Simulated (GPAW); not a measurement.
# C K-edge XANES of Nb4C3 (Pm-3m)

Aim: the near-edge shape at the C K edge of Nb4C3 (Pm-3m), and what the core hole does to it.

Calculated with GPAW 26.7.0; X-ray absorption from dipole matrix elements to empty bands, plane-wave PAW LDA.

Most raw output is cut from this account.

### Step 1. Starting point

Symmetry: Pm-3m, No. 221, cubic system. The conventional cell has a = 4.471 Å, b = 4.471 Å, c = 4.471 Å, α = 90.00°, β = 90.00°, γ = 90.00°. Nearest to Nb lie 6 C at 2.24 Å. Nearest to Nb lie 4 C at 2.24 Å. Nearest to C lie 6 Nb at 2.24 Å. Farther neighbours are not listed.

Structure file:

```xyz
7
Lattice="4.4708 0.0000 0.0000 0.0000 4.4708 0.0000 0.0000 0.0000 4.4708" Properties=species:S:1:pos:R:3 pbc="T T T"
Nb    2.2354    2.2354    2.2354
Nb    2.2354    0.0000    0.0000
Nb    0.0000    0.0000    2.2354
Nb    0.0000    2.2354    0.0000
C     0.0000    2.2354    2.2354
C     2.2354    2.2354    0.0000
C     2.2354    0.0000    2.2354
```

### Step 2. The field without a hole

A plain self-consistent run shows whether there is a gap, which decides the set-up of the core-hole run.

Contents of scf.py:

```python
import numpy as np
from ase import Atoms
from ase.parallel import parprint, paropen
from gpaw import GPAW, PW, FermiDirac, Mixer, MixerDif, setup_paths
from gpaw.test import gen
setup_paths.insert(0, '.')
gen('C', name='nch1s', xcname='LDA', corehole=(1, 0, 0), write_xml=True)
from gpaw.mpi import world
world.barrier()

atoms = Atoms('Nb4C3',
    cell=[[4.470766, 0, 0],
     [0, 4.470766, 0],
     [0, 0, 4.470766]],
    scaled_positions=[[0.5, 0.5, 0.5],
     [0.5, 0, 0],
     [0, 0, 0.5],
     [0, 0.5, 0],
     [0, 0.5, 0.5],
     [0.5, 0.5, 0],
     [0.5, 0, 0.5]],
    pbc=True)
atoms.calc = calc = GPAW(legacy_gpaw=True, mode=PW(430), xc='LDA', setups={4: 'nch1s'},
    kpts={'size': (6, 6, 6), 'gamma': True}, occupations=FermiDirac(0.05),
    charge=0, mixer=Mixer(0.1, 5, 50), maxiter=150,
    convergence={'density': 0.0001}, txt='scf.txt')
energy = atoms.get_potential_energy() + calc.get_reference_energy()
ef = calc.get_fermi_level()
out = dict(energy=energy, fermi=ef, forces=atoms.get_forces().tolist())
parprint(f'all-electron energy {energy:.4f} eV, Fermi level {ef:.4f} eV')
ev = np.array([[calc.get_eigenvalues(k, s) for k in range(len(calc.get_ibz_k_points()))] for s in range(calc.get_number_of_spins())])
out['homo'], out['lumo'], out['counts'] = ev[ev < ef].max(), ev[ev > ef].min(), sorted(set((ev < ef).sum((0, 2)).tolist()))
out['filled'] = (ev[:, 0] < ef).sum(1).tolist()
import json
with paropen('out.json', 'w') as f:
    json.dump(out, f)
```

The run is started by

```bash
$ OMP_NUM_THREADS=1 mpirun -n 4 gpaw python scf.py
```

Run time: 28 s. Hardware: 4 MPI ranks of Arm Neoverse V2, shared host; peak memory 0.22 GiB; 1.9 min of CPU time.

The mesh shows no gap, so the system is treated as a metal and the core electron is put at the Fermi level (neutral cell).

### Step 3. Spectrum without a core hole, C atom 5

This cheap baseline ignores the attraction of the hole: it shows the absorber's empty states as they are in the ground state. The data set with a hole of occupation 0 only carries the core orbital.

The absorber has 6 Nb at 2.24 Å (octahedral, site symmetry 4/mmm).

Contents of xas.py:

```python
import numpy as np
from ase import Atoms
from ase.parallel import parprint, paropen
from gpaw import GPAW, PW, FermiDirac, Mixer, MixerDif, setup_paths
from gpaw.test import gen
setup_paths.insert(0, '.')
gen('C', name='nch1s', xcname='LDA', corehole=(1, 0, 0), write_xml=True)
from gpaw.mpi import world
world.barrier()

atoms = Atoms('Nb4C3',
    cell=[[4.470766, 0, 0],
     [0, 4.470766, 0],
     [0, 0, 4.470766]],
    scaled_positions=[[0.5, 0.5, 0.5],
     [0.5, 0, 0],
     [0, 0, 0.5],
     [0, 0.5, 0],
     [0, 0.5, 0.5],
     [0.5, 0.5, 0],
     [0.5, 0, 0.5]],
    pbc=True)
atoms.calc = calc = GPAW(legacy_gpaw=True, mode=PW(430), xc='LDA', setups={4: 'nch1s'},
    kpts={'size': (8, 8, 8), 'gamma': True}, occupations=FermiDirac(0.1),
    charge=0, mixer=Mixer(0.1, 5, 50), maxiter=150,
    convergence={'density': 0.0001}, txt='scf.txt')
energy = atoms.get_potential_energy() + calc.get_reference_energy()
ef = calc.get_fermi_level()
out = dict(energy=energy, fermi=ef, forces=atoms.get_forces().tolist())
parprint(f'all-electron energy {energy:.4f} eV, Fermi level {ef:.4f} eV')
ev = np.array([[calc.get_eigenvalues(k, s) for k in range(len(calc.get_ibz_k_points()))] for s in range(calc.get_number_of_spins())])
out['homo'], out['lumo'], out['counts'] = ev[ev < ef].max(), ev[ev > ef].min(), sorted(set((ev < ef).sum((0, 2)).tolist()))
out['filled'] = (ev[:, 0] < ef).sum(1).tolist()

from ase.units import Ha
from gpaw.xas import dipole_matrix_elements
nb = int(calc.get_number_of_electrons() / 2) + 76
top, nb = nb, nb + 8 + nb // 12
nscf = calc.fixed_density(kpts={'size': (7, 7, 7), 'gamma': True}, nbands=nb,
    convergence={'bands': top, 'eigenstates': 1e-5}, maxiter=60, txt='nscf.txt')
cell = atoms.cell.array
ops = [cell.T @ U.T @ np.linalg.inv(cell.T) for U in nscf.wfs.kd.symmetry.op_scc]
E = np.arange(-25, 34, 0.1)
fwhm = np.interp(E, [4, 25], [0.9, 3.5])
Y, X, zero, highest = 0, 0, 1e9, 1e9
for spin in range(nscf.get_number_of_spins()):
    wfs = nscf.wfs
    A = dipole_matrix_elements(wfs.setups[4])
    eps = np.zeros((wfs.kd.nibzkpts, nb))
    d = np.zeros((3, A.shape[1], wfs.kd.nibzkpts, nb), complex)
    for kpt in wfs.kpt_u:
        if kpt.s == spin and 4 in kpt.P_ani:
            eps[kpt.k] = kpt.eps_n * Ha
            d[:, :, kpt.k] = (kpt.weight * wfs.nspins / 2) ** 0.5 * np.inner(A, kpt.P_ani[4])
    world.sum(eps)
    world.sum(d)
    T = np.einsum('amkn,bmkn->abkn', d, d.conj()).real
    T = sum(np.einsum('ai,ijkn,bj->abkn', R, T, R) for R in ops) / len(ops)
    empty = eps > ef
    zero, highest = min(zero, eps[empty].min()), min(highest, eps[:, top - 1].min())
    lines = [(eps, T, empty)] if spin == 0 else lines + [(eps, T, empty)]
for eps, T, empty in lines:
    f = np.einsum('aakn->akn', T).reshape(3, -1)
    x = eps.ravel() - zero
    w = np.interp(x, E, fwhm) / 2.35482
    g = np.exp(-0.5 * ((E[:, None] - x) / w) ** 2) / (w * (2 * np.pi) ** 0.5)
    Y = Y + (f * empty.ravel()) @ g.T
    X = X + (f * ~empty.ravel()) @ g.T
out.update(E=E.round(2).tolist(), xas=Y.tolist(), xes=X.tolist(), zero=zero, valid=highest - zero, nk=len(eps), nb=nb)
for i in range(0, len(E), 10):
    parprint(f'{E[i]:7.2f}', *(f'{v:10.3e}' for v in Y[:, i]))
import json
with paropen('out.json', 'w') as f:
    json.dump(out, f)
```

The run is started by

```bash
$ OMP_NUM_THREADS=1 mpirun -n 4 gpaw python xas.py
```

Run time: 96 s. Hardware: 4 MPI ranks; peak memory 0.34 GiB.

The C K spectrum, C atom 5, no core hole (energy from the lowest empty level; intensity scaled to a mean of 1 over the first 20 eV):

```csv
E (eV),intensity
-2.00,0.00
-1.25,0.00
-0.50,0.10
0.25,0.63
1.00,0.75
1.75,0.85
2.50,0.97
3.25,1.49
4.00,1.64
4.75,1.01
5.50,0.77
6.25,0.90
7.00,1.09
7.75,1.29
8.50,1.43
9.25,1.48
10.00,1.11
10.75,0.76
11.50,0.83
12.25,1.17
13.00,1.36
13.75,1.45
14.50,1.42
15.25,1.17
16.00,0.86
16.75,0.66
17.50,0.54
18.25,0.44
19.00,0.35
19.75,0.29
20.50,0.27
21.25,0.28
22.00,0.32
22.75,0.38
23.50,0.44
24.25,0.51
25.00,0.57
25.75,0.61
26.50,0.65
27.25,0.70
28.00,0.78
28.75,0.90
29.50,1.00
30.25,1.06
31.00,1.04
31.75,0.94
```

Main maxima below 24 eV (height): 3.7 eV (1.80), 9.0 eV (1.52) and 14.0 eV (1.46). A K edge sees empty p states; the first features are C p mixed into the empty d states of the Nb neighbours, and the broad ones above probably into the cations' higher empty bands.

The same matrix elements for filled bands give the C K emission of C atom 5 (ground-state approximation; energy from the lowest empty level, largest value 1):

| E (eV) | emission |
| --- | --- |
| -24.00 | 0.00 |
| -23.25 | 0.00 |
| -22.50 | 0.00 |
| -21.75 | 0.00 |
| -21.00 | 0.00 |
| -20.25 | 0.00 |
| -19.50 | 0.00 |
| -18.75 | 0.00 |
| -18.00 | 0.00 |
| -17.25 | 0.00 |
| -16.50 | 0.00 |
| -15.75 | 0.00 |
| -15.00 | 0.00 |
| -14.25 | 0.00 |
| -13.50 | 0.00 |
| -12.75 | 0.00 |
| -12.00 | 0.00 |
| -11.25 | 0.00 |
| -10.50 | 0.01 |
| -9.75 | 0.00 |
| -9.00 | 0.00 |
| -8.25 | 0.00 |
| -7.50 | 0.00 |
| -6.75 | 0.05 |
| -6.00 | 0.21 |
| -5.25 | 0.41 |
| -4.50 | 0.70 |
| -3.75 | 0.98 |
| -3.00 | 0.43 |
| -2.25 | 0.20 |
| -1.50 | 0.15 |
| -0.75 | 0.20 |
| 0.00 | 0.12 |
| 0.75 | 0.01 |
| 1.50 | 0.00 |
| 2.25 | 0.00 |
| 3.00 | 0.00 |

Emission maxima: -3.8 eV (1.00) and -0.6 eV (0.21).

### Step 4. Supercell without a hole, the energy reference

The photon energy needs a difference of total energies, so the cell and mesh of the coming hole run are first run without a hole.

scf.py: that of step 2 with these lines changed.

```diff
@@ -10,16 +10,37 @@
 
-atoms = Atoms('Nb4C3',
-    cell=[[4.470766, 0, 0],
-     [0, 4.470766, 0],
-     [0, 0, 4.470766]],
-    scaled_positions=[[0.5, 0.5, 0.5],
-     [0.5, 0, 0],
+atoms = Atoms('Nb16C12',
+    cell=[[4.470766, 4.470766, 4.470766],
+     [-4.470766, 4.470766, -4.470766],
+     [-4.470766, -4.470766, 4.470766]],
+    scaled_positions=[[0.5, 0, 0],
+     [0.5, 0.5, 0.5],
      [0, 0, 0.5],
      [0, 0.5, 0],
-     [0, 0.5, 0.5],
-     [0.5, 0.5, 0],
-     [0.5, 0, 0.5]],
+     [0, 0.75, 0.75],
+     [0, 0.25, 0.25],
+     [0.5, 0.75, 0.25],
+     [0.5, 0.25, 0.75],
+     [0.25, 0, 0.25],
+     [0.25, 0.5, 0.75],
+     [0.75, 0, 0.75],
+     [0.75, 0.5, 0.25],
+     [0.25, 0.25, 0],
+     [0.25, 0.75, 0.5],
+     [0.75, 0.25, 0.5],
+     [0.75, 0.75, 0],
+     [0.5, 0.25, 0.25],
+     [0.5, 0.75, 0.75],
+     [0, 0.25, 0.75],
+     [0, 0.75, 0.25],
+     [0.25, 0, 0.75],
+     [0.25, 0.5, 0.25],
+     [0.75, 0, 0.25],
+     [0.75, 0.5, 0.75],
+     [0.25, 0.75, 0],
+     [0.25, 0.25, 0.5],
+     [0.75, 0.75, 0.5],
+     [0.75, 0.25, 0]],
     pbc=True)
-atoms.calc = calc = GPAW(legacy_gpaw=True, mode=PW(430), xc='LDA', setups={4: 'nch1s'},
-    kpts={'size': (6, 6, 6), 'gamma': True}, occupations=FermiDirac(0.05),
+atoms.calc = calc = GPAW(legacy_gpaw=True, mode=PW(430), xc='LDA', setups={16: 'nch1s'},
+    kpts={'size': (4, 4, 4), 'gamma': True}, occupations=FermiDirac(0.1),
     charge=0, mixer=Mixer(0.1, 5, 50), maxiter=150,
```

The run is started by

```bash
$ OMP_NUM_THREADS=1 mpirun -n 4 gpaw python scf.py
```

Elapsed: 5.8 min, on 4 MPI ranks; peak memory 0.65 GiB; 23 min of CPU time.

Reference energy: -1673271.683 eV with the cores included.

### Step 5. Spectrum with XCH, C atom 5

The holes are 7.7 Å apart. In GPAW the data set carries the hole's charge, so charge=0 means a charged cell and charge=-1 a neutral one. The excited electron is kept in the cell, where it fills the lowest empty states and screens the hole. After the field has converged, empty bands are computed with the density fixed and the dipole matrix elements are summed.

xas.py: that of step 3 with these lines changed.

```diff
@@ -6,3 +6,3 @@
 setup_paths.insert(0, '.')
-gen('C', name='nch1s', xcname='LDA', corehole=(1, 0, 0), write_xml=True)
+gen('C', name='fch1s', xcname='LDA', corehole=(1, 0, 1), write_xml=True)
 from gpaw.mpi import world
@@ -10,17 +10,38 @@
 
-atoms = Atoms('Nb4C3',
-    cell=[[4.470766, 0, 0],
-     [0, 4.470766, 0],
-     [0, 0, 4.470766]],
-    scaled_positions=[[0.5, 0.5, 0.5],
-     [0.5, 0, 0],
+atoms = Atoms('Nb16C12',
+    cell=[[4.470766, 4.470766, 4.470766],
+     [-4.470766, 4.470766, -4.470766],
+     [-4.470766, -4.470766, 4.470766]],
+    scaled_positions=[[0.5, 0, 0],
+     [0.5, 0.5, 0.5],
      [0, 0, 0.5],
      [0, 0.5, 0],
-     [0, 0.5, 0.5],
-     [0.5, 0.5, 0],
-     [0.5, 0, 0.5]],
+     [0, 0.75, 0.75],
+     [0, 0.25, 0.25],
+     [0.5, 0.75, 0.25],
+     [0.5, 0.25, 0.75],
+     [0.25, 0, 0.25],
+     [0.25, 0.5, 0.75],
+     [0.75, 0, 0.75],
+     [0.75, 0.5, 0.25],
+     [0.25, 0.25, 0],
+     [0.25, 0.75, 0.5],
+     [0.75, 0.25, 0.5],
+     [0.75, 0.75, 0],
+     [0.5, 0.25, 0.25],
+     [0.5, 0.75, 0.75],
+     [0, 0.25, 0.75],
+     [0, 0.75, 0.25],
+     [0.25, 0, 0.75],
+     [0.25, 0.5, 0.25],
+     [0.75, 0, 0.25],
+     [0.75, 0.5, 0.75],
+     [0.25, 0.75, 0],
+     [0.25, 0.25, 0.5],
+     [0.75, 0.75, 0.5],
+     [0.75, 0.25, 0]],
     pbc=True)
-atoms.calc = calc = GPAW(legacy_gpaw=True, mode=PW(430), xc='LDA', setups={4: 'nch1s'},
-    kpts={'size': (8, 8, 8), 'gamma': True}, occupations=FermiDirac(0.1),
-    charge=0, mixer=Mixer(0.1, 5, 50), maxiter=150,
+atoms.calc = calc = GPAW(legacy_gpaw=True, mode=PW(430), xc='LDA', setups={16: 'fch1s'},
+    kpts={'size': (4, 4, 4), 'gamma': True}, occupations=FermiDirac(0.1),
+    charge=-1, mixer=Mixer(0.1, 5, 50), maxiter=150,
     convergence={'density': 0.0001}, txt='scf.txt')
@@ -36,5 +57,5 @@
 from gpaw.xas import dipole_matrix_elements
-nb = int(calc.get_number_of_electrons() / 2) + 76
+nb = int(calc.get_number_of_electrons() / 2) + 295
 top, nb = nb, nb + 8 + nb // 12
-nscf = calc.fixed_density(kpts={'size': (7, 7, 7), 'gamma': True}, nbands=nb,
+nscf = calc.fixed_density(kpts={'size': (5, 5, 5), 'gamma': True}, nbands=nb,
     convergence={'bands': top, 'eigenstates': 1e-5}, maxiter=60, txt='nscf.txt')
@@ -42,3 +63,3 @@
 ops = [cell.T @ U.T @ np.linalg.inv(cell.T) for U in nscf.wfs.kd.symmetry.op_scc]
-E = np.arange(-25, 34, 0.1)
+E = np.arange(-6, 34, 0.1)
 fwhm = np.interp(E, [4, 25], [0.9, 3.5])
@@ -47,3 +68,3 @@
     wfs = nscf.wfs
-    A = dipole_matrix_elements(wfs.setups[4])
+    A = dipole_matrix_elements(wfs.setups[16])
     eps = np.zeros((wfs.kd.nibzkpts, nb))
@@ -51,5 +72,5 @@
     for kpt in wfs.kpt_u:
-        if kpt.s == spin and 4 in kpt.P_ani:
+        if kpt.s == spin and 16 in kpt.P_ani:
             eps[kpt.k] = kpt.eps_n * Ha
-            d[:, :, kpt.k] = (kpt.weight * wfs.nspins / 2) ** 0.5 * np.inner(A, kpt.P_ani[4])
+            d[:, :, kpt.k] = (kpt.weight * wfs.nspins / 2) ** 0.5 * np.inner(A, kpt.P_ani[16])
     world.sum(eps)
```

The run is started by

```bash
$ OMP_NUM_THREADS=1 mpirun -n 4 gpaw python xas.py
```

It took 26 min on 4 MPI ranks; peak memory 1.3 GiB.

The C K spectrum, C atom 5, excited-electron core hole (neutral cell) (energy from the lowest empty level; intensity scaled to a mean of 1 over the first 20 eV):

```
E (eV)  intensity
  -2.0       0.00
  -1.4       0.00
  -0.8       0.02
  -0.2       0.30
   0.4       0.82
   1.0       1.10
   1.6       1.39
   2.2       1.39
   2.8       1.59
   3.4       1.97
   4.0       1.60
   4.6       1.06
   5.2       0.81
   5.8       0.90
   6.4       1.19
   7.0       1.36
   7.6       1.45
   8.2       1.52
   8.8       1.42
   9.4       1.11
  10.0       0.80
  10.6       0.72
  11.2       0.92
  11.8       1.20
  12.4       1.28
  13.0       1.21
  13.6       1.12
  14.2       1.01
  14.8       0.85
  15.4       0.69
  16.0       0.56
  16.6       0.48
  17.2       0.42
  17.8       0.36
  18.4       0.30
  19.0       0.26
  19.6       0.25
  20.2       0.26
  20.8       0.29
  21.4       0.33
  22.0       0.39
  22.6       0.46
  23.2       0.53
  23.8       0.60
  24.4       0.67
  25.0       0.72
  25.6       0.76
  26.2       0.79
  26.8       0.84
  27.4       0.90
  28.0       0.98
  28.6       1.04
  29.2       1.07
  29.8       1.06
  30.4       1.00
  31.0       0.89
  31.6       0.78
```

Main maxima below 24 eV (height): 1.8 eV (1.43), 3.4 eV (1.97), 8.2 eV (1.52) and 12.3 eV (1.28). 

The total-energy difference is 285.71 eV. One term is added: -6.67 eV, since the hole is spin-paired here and a spin-polarised one costs that much less in the free atom (computed apart). The photon energy is then 279.04 eV. The functional leaves an error in such absolute values: in the free atom LDA prices this hole 2.9 eV below PBE (computed apart), and PBE is itself good to a few eV.

### Step 6. Spectrum with FCH, C atom 5

The holes are 7.7 Å apart. In GPAW the data set carries the hole's charge, so charge=0 means a charged cell and charge=-1 a neutral one. The excited electron is left out and a uniform background balances the charge. After the field has converged, empty bands are computed with the density fixed and the dipole matrix elements are summed.

Changed against the first core-hole run: core hole to FCH.

xas.py: that of step 5 with these lines changed.

```diff
@@ -45,3 +45,3 @@
     kpts={'size': (4, 4, 4), 'gamma': True}, occupations=FermiDirac(0.1),
-    charge=-1, mixer=Mixer(0.1, 5, 50), maxiter=150,
+    charge=0, mixer=Mixer(0.1, 5, 50), maxiter=150,
     convergence={'density': 0.0001}, txt='scf.txt')
```

Run time: 11 min. Hardware: 4 MPI ranks; peak memory 0.05 GiB.

The run was cut off at its time limit.

The time allowed ran out, so this step gives no result.

### Step 7. Reference energy of the cell

The cell and mesh change for the next run, so it gets a reference energy of its own.

Contents of scf.py:

```python
import numpy as np
from ase import Atoms
from ase.parallel import parprint, paropen
from gpaw import GPAW, PW, FermiDirac, Mixer, MixerDif, setup_paths
from gpaw.test import gen
setup_paths.insert(0, '.')
gen('C', name='nch1s', xcname='LDA', corehole=(1, 0, 0), write_xml=True)
from gpaw.mpi import world
world.barrier()

atoms = Atoms('Nb4C3',
    cell=[[4.470766, 0, 0],
     [0, 4.470766, 0],
     [0, 0, 4.470766]],
    scaled_positions=[[0.5, 0.5, 0.5],
     [0.5, 0, 0],
     [0, 0, 0.5],
     [0, 0.5, 0],
     [0, 0.5, 0.5],
     [0.5, 0.5, 0],
     [0.5, 0, 0.5]],
    pbc=True)
atoms.calc = calc = GPAW(legacy_gpaw=True, mode=PW(430), xc='LDA', setups={4: 'nch1s'},
    kpts={'size': (6, 6, 6), 'gamma': True}, occupations=FermiDirac(0.1),
    charge=0, mixer=Mixer(0.1, 5, 50), maxiter=150,
    convergence={'density': 0.0001}, txt='scf.txt')
energy = atoms.get_potential_energy() + calc.get_reference_energy()
ef = calc.get_fermi_level()
out = dict(energy=energy, fermi=ef, forces=atoms.get_forces().tolist())
parprint(f'all-electron energy {energy:.4f} eV, Fermi level {ef:.4f} eV')
ev = np.array([[calc.get_eigenvalues(k, s) for k in range(len(calc.get_ibz_k_points()))] for s in range(calc.get_number_of_spins())])
out['homo'], out['lumo'], out['counts'] = ev[ev < ef].max(), ev[ev > ef].min(), sorted(set((ev < ef).sum((0, 2)).tolist()))
out['filled'] = (ev[:, 0] < ef).sum(1).tolist()
import json
with paropen('out.json', 'w') as f:
    json.dump(out, f)
```

The run is started by

```bash
$ OMP_NUM_THREADS=1 mpirun -n 4 gpaw python scf.py
```

It took 25 s on 4 MPI ranks; peak memory 0.22 GiB; 1.7 min of CPU time.

(Continued in part 2 of 2.)

[Logs are printed without paths, hosts, clocks, repeated set-up lines and the standing remarks that a program may print on its own settings, such as how far it seeks lower states.]

[Hosts, paths, dates, database ids (printed as entryN), source tags and the programs' standing remarks are cut or masked in the printed files.]

[Lists of maxima count a maximum above −3 eV only where it reaches 4 % of the highest in the window and stands out from its surroundings by 2 % of it (1.5 % where it reaches 55 %); shoulders and weaker maxima are passed over, and of the rest the first, up to two pre-edge ones and the few strongest are named.]
